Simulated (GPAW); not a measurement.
## Rh chain with one N atom in line: current against bias, fitted and tested on a withheld row

System: Rh chain with one N atom in line, 16 Rh and 1 N in the cell. Cell as run: a = 9.000, b = 9.000, c = 37.983 Å, angles 90.0, 90.0, 90.0°, 17 atoms. From the study “A Rh chain with one N atom in line: relaxation, then transmission at several levels”.

Method: GPAW LCAO, PAW setups; relaxation of the junction within the symmetry of its start, lead ends held; GPAW LCAO, PAW setups; Landauer transmission from Green's functions with principal layers (ASE), zero bias (GPAW 26.7.0). Settings shared by all rows: DZP basis, PBE, grid spacing 0.18 Å, smearing width 0.1 eV, energies (-2, 2, 0.025) eV, broadening 0.0001 eV, 1×1×2 SCF mesh, 10 k-points along the leads, period 11.5 Å, temperature 300 K. The leads kept an estimated spacing and the cell its length, so the junction may be under some tension or compression. The geometry comes from the orbital basis, which tends to overbind, and kept the symmetry of the start, so a structure of lower symmetry may lie lower. The run had no spin polarisation, so a magnetic state, which chains and small molecules with open shells often have, wasn't tested. The currents use the zero-bias T(E) throughout, which holds only while the bias is small against the distance to the nearest feature.

Current through one cell, from the zero-bias transmission. not self-consistent under bias; the bias window is split evenly.

Results; the value marked ? is withheld:

| bias (V) | current (μA) |
| --- | --- |
| 0.1 | 22.2 |
| 0.2 | 44.5 |
| 0.5 | 110.9 |
| 1 | 218.5 |
| 1.5 | ? |
| 2 | 405.5 |

**Question.** Choose a law, fit it, and give the withheld current (bias = 1.5 V).

**Law.** With a transmission fixed at zero bias and a window split evenly, the current is odd in the bias: the first term is the conductance and the next ones follow the change of the transmission across the window. In symbols, I = c1 V + c3 V³ + c5 V⁵, with current in μA.

**Fit.** Least squares on 5 rows gives c1 = 222.755, c3 = -4.0004 and c5 = -0.25021.

| bias (V) | computed | fit | computed − fit |
| --- | --- | --- | --- |
| 0.1 | 22.2 | 22.27 | -0.07 |
| 0.2 | 44.5 | 44.52 | -0.02 |
| 0.5 | 110.9 | 110.87 | 0.03 |
| 1 | 218.5 | 218.50 | 0.00 |
| 2 | 405.5 | 405.50 | 0.00 |

In this fit the linear term is a conductance of 2.88 G₀ (G₀ = 77.48 μS).

**Prediction.** At bias = 1.5 V the law predicts 318.73 μA. The computed value is 319.7 μA, 0.97 above the prediction (0.3 % of it). The row lies between fitted rows, so this is an interpolation. The miss is 27 times the rms residual of the fit, 0.04.

The run (GPAW, transmission, PBE, LCAO, Rh16N, 17 atoms, k-mesh 1×1×2, basis dzp, transverse mesh 1×1) took 7.1 min on 1 thread of Arm Neoverse V1, shared host.

[Hosts, paths, dates, database ids (printed as entryN), source tags and the programs' standing remarks are cut or masked in the printed files.]
